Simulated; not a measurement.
# One crystal, many levels of theory: ZrSe2/ZrSe2 (1T multilayer), part 2 of 2

What gap does each level of theory give for ZrSe2/ZrSe2 (1T multilayer), and in what time?

Density functionals, hybrids and G0W0, plane waves, PAW. Known limits of the many-body steps: finite bands, screening cutoff and k mesh; no spin-orbit coupling in G0W0; screening cutoff under 40 eV in some runs.

So far. Step 4 (HSE06 on the 6×6×1 mesh): Over mesh and listed points the gap is 0.883 eV, from k = Γ to k = (0.500, 0.000, 0.000). The least direct gap found is 1.775 eV, at k = Γ. HSE06 against LDA: 0.883 − 0.169 = +0.714 eV. The runs also differ in occupations, so how much of this comes from the functional alone is not known. Step 5 (G0W0@LDA, 6×6×1 mesh, 588 empty bands, screening to 65 …): Over 4 of 7 irreducible mesh points the G0W0 gap is 0.769 eV, from k = Γ to k = (0.000, -0.500, 0.000).

In doubt: masses and optical values from hybrid runs of this build are listed as unsure (step 6), which bears on the screening that GW takes from such a start.

## (6) G0W0@HSE06, 6×6×1 mesh, 273 empty bands, screening to 39 eV, PAW set soft_1 files

This step: G0W0 on HSE06, plane waves, PAW; PAW set soft_1.

input.yaml

```yaml
crystal:
  lattice:
    - [3.7126241146, 0.0, 0.0]
    - [-1.8563120573, 3.2152267979, 0.0]
    - [0.0, 0.0, 41.4]
  atoms:
    - { symbol: Zr, position: [0.0, 0.0, 0.4281342289] }
    - { symbol: Se, position: [0.3333333333, 0.6666666667, 0.4661160946] }
    - { symbol: Se, position: [0.6666666667, 0.3333333333, 0.39033827] }
    - { symbol: Zr, position: [0.0, 0.0, 0.5718657711] }
    - { symbol: Se, position: [0.3333333333, 0.6666666667, 0.60966173] }
    - { symbol: Se, position: [0.6666666667, 0.3333333333, 0.5338839054] }
  periodic: [true, true, false]
kpoints:
  mp_grid: { grid: [6, 6, 1] }
hamiltonian:
  xc: hse06
  pseudopotentials: { kind: paw, paw: { folder: soft_1 } }
scf:
  occupations: { method: fixed }
gw:
  n_empty_bands: 273
  ecut_chi: 39
  qp_bands: [v2, c2]
  qp_kpoints: band_edges
  screening: { model: contour_deformation }
```

Run with:

```
> dft run input.yaml --threads 4 --pin off --max-ram 17510MiB --backend cpu --events-out ev --progress --plain --runs-dir out
```

Numbers of over 12 decimals in the logs are rounded to 6 here.

Output:

```text
[...]
Crystal: 6 atoms, lattice volume = 494.189 Å³
Basis set: ecut = 420 eV, 9715 PW (Γ)
Bands: 53, of which v1, the nominal top of the filled ones, is band 44 counted from 1 (43 counted from 0)
Symmetry: 12 space group operations
[...]
k-points: 7 of 36
[...]
SCF iter   9: F=-30251.990577 eV  HF=-30251.990582 eV  |F-HF|=4.87e-6  |Δ(HF+E_count)|=   1.67e-6  Δρ=2.37e-5  dr2=4.99e-6  ethr=3.34e-8  ⟨swp⟩=4.3  Hψ=1243  notcnv=0  defer=1
[...]
1    45     -4.2545    -9.9667    -4.0528   -14.5861  0.7502    -3.6777    -3.6879  root
     1    46     -4.2471   -10.0508    -4.0145   -14.6432  0.7513    -3.6587    -3.6692  root
[...]
3    43     -7.3923   -17.2357     2.0732   -15.4004  0.7500    -7.1561    -7.1544  root
     3    44     -7.1515   -17.6574     2.0728   -15.8376  0.7573    -6.9001    -6.8985  root
     3    45     -5.0749    -9.7369    -3.6048   -13.8706  0.7591    -4.5383    -4.5461  root
     3    46     -4.9481    -9.9909    -3.5698   -14.1175  0.7584    -4.3824    -4.3913  root
[key lines of the parts left out:]
Free energy (F): -30263.260631 eV
Fermi energy:    -5.957910 eV
```

It took 12 min on 4 threads of Arm Neoverse V2, shared host; peak memory 8.7 GiB; 46 min of CPU time.

This step gave:

```yaml
bands_summed: 317
plane_waves_in_the_screening_matrix: 241
g0w0_gap_over_the_corrected_points: 1.101 eV
k_of_the_valence_top: 0, 0, 0
k_of_the_conduction_bottom: 0, -0.5, 0
starting_gap_on_the_mesh: 0.8830 eV
z_at_the_valence_top: 0.7676
z_at_the_conduction_bottom: 0.7591
least_direct_g0w0_gap_over_the_corrected_points: 2.070 eV
```

Over 4 of 7 irreducible mesh points the G0W0 gap is 1.101 eV, from k = Γ to k = (0.000, -0.500, 0.000). The HSE06 gap of this run on the mesh is 0.883 eV. The two states that bound the G0W0 gap lie that far apart at the start, so the correction of the gap is 1.101 − 0.883 = +0.218 eV. G0W0@HSE06 against G0W0@LDA with 632 bands: 1.101 − 0.769 = +0.332 eV. The runs also differ in empty bands (588 and 273) and screening cutoff (eV) (65.0 and 39), so how much of this comes from the start alone is not known.

## (7) Gap and time by level

Each gap is the least one over the points named; times are wall times on shared hosts, not benchmarks. A G0W0 time includes the run's own self-consistent start. Runs with listed points see these and the mesh alone, so an edge that moves elsewhere is missed. Rows marked * are further runs, not shown as steps, whose inputs differ from the G0W0 step on the same start in the columns given; solver thresholds can differ too. Symmetry makes (0.500, 0.000, 0.000) and (0.000, -0.500, 0.000) one point.

```
     level   mesh       files, cutoff  bands summed, screening                          points  gap (eV)  valence top       conduction bottom  least direct gap (eV)     time
       LDA  6×6×1  soft_1 PAW, 420 eV                        -                   mesh and path     0.169            Γ   (0.500, 0.000, 0.000)                  0.954    7.1 s
   LDA+SOC  6×6×1  soft_1 PAW, 420 eV                        -          mesh and listed points     0.016            Γ   (0.500, 0.000, 0.000)                  0.798     33 s
     HSE06  6×6×1  soft_1 PAW, 420 eV                        -          mesh and listed points     0.883            Γ   (0.500, 0.000, 0.000)                  1.775  2.4 min
 G0W0@LDA*  6×6×1  soft_1 PAW, 420 eV               286, 36 eV  4 of 7 irreducible mesh points     0.680            Γ  (0.000, -0.500, 0.000)                  1.612     92 s
  G0W0@LDA  6×6×1  soft_1 PAW, 420 eV               632, 65 eV  4 of 7 irreducible mesh points     0.769            Γ  (0.000, -0.500, 0.000)                  1.690  7.5 min
G0W0@HSE06  6×6×1  soft_1 PAW, 420 eV               317, 39 eV  4 of 7 irreducible mesh points     1.101            Γ  (0.000, -0.500, 0.000)                  2.070   12 min
```

## (8) Results

```
LDA, over mesh and path                                          : 0.169 eV
LDA+SOC, over mesh and listed points                             : 0.016 eV
HSE06, over mesh and listed points                               : 0.883 eV
G0W0@LDA (632 bands, 6×6×1), over 4 of 7 irreducible mesh points : 0.769 eV
G0W0@HSE06, over 4 of 7 irreducible mesh points                  : 1.101 eV
known limits                                                     : finite bands, screening cutoff and k mesh; no spin-orbit coupling in G0W0; screening cutoff under 40 eV in some runs
```

In words: The rows run from 0.016 eV (LDA+SOC) to 1.101 eV (G0W0@HSE06). They differ in bands and screening cutoff of G0W0 and the points over which the gap was sought as well as in level, so only pairs that share these are like for like. LDA+SOC against LDA: 0.016 − 0.169 = −0.153 eV, with the same mesh, set of files (read in its fully relativistic form for the spin-orbit run) and cutoff, and both edges at the same k points. The spin-orbit run sees mesh and listed points alone, so its gap is an upper bound: the coupling can move an edge off these points, and the change over the zone, its sign included where it is small, is not known. The order of the bands was not checked, so with a gap cut this far they may have crossed. G0W0@LDA (632 bands, 6×6×1) moves the gap of its own start on the mesh by 0.769 − 0.168 = +0.601 eV, between the same two levels. Both edges that LDA shows over mesh and path lie at k points where levels were corrected. Levels at other points were not corrected, so a lower G0W0 gap elsewhere in the zone is not ruled out. G0W0@HSE06 moves the gap of its own start on the mesh by 1.101 − 0.883 = +0.218 eV, between the same two levels. Both edges that HSE06 shows over mesh and listed points lie at k points where levels were corrected. Levels at other points were not corrected, so a lower G0W0 gap elsewhere in the zone is not ruled out. What spin-orbit coupling does to the G0W0 levels was not computed, so no sum with the G0W0 gap is formed. For G0W0@LDA: from 286 bands and 36 eV to 632 bands and 65 eV the gap moves by 0.769 − 0.680 = +0.089 eV; bands and screening cutoff rise together, so their parts are not told apart. Two runs can't test a law of convergence, so the limit is not known. The other G0W0 rows are shown at one basis each (317 bands), so their distance from the limit is not known here. The G0W0 runs are scalar-relativistic. No pair of G0W0 runs that differ in the mesh alone is shown (6×6×1 is a supercell whose nearest images lie 22 Å apart), so the error from the mesh is not known here. G0W0 is shown with one set of atomic data (soft_1 PAW), so the error from the files is not known here. A screening cutoff under 40 eV is crude: G0W0@HSE06 with 317 bands at 39 eV and G0W0@LDA with 286 bands at 36 eV.

[Paths, hosts, dates, memory and timing lines, banners, echoed tables and standing remarks are left out of the program output.]

[Logs are printed without paths, hosts, clocks, repeated set-up lines and the standing remarks that a program may print on its own settings, such as how far it seeks lower states.]

[Runs of the session that timed out or met a known fault of the program may be left out.]

[Cells called generated may have been cut or substituted from an entry of the Crystallography Open Database or the Materials Project.]

[Hosts, paths, dates, database ids (printed as entryN), source tags and the programs' standing remarks are cut or masked in the printed files.]
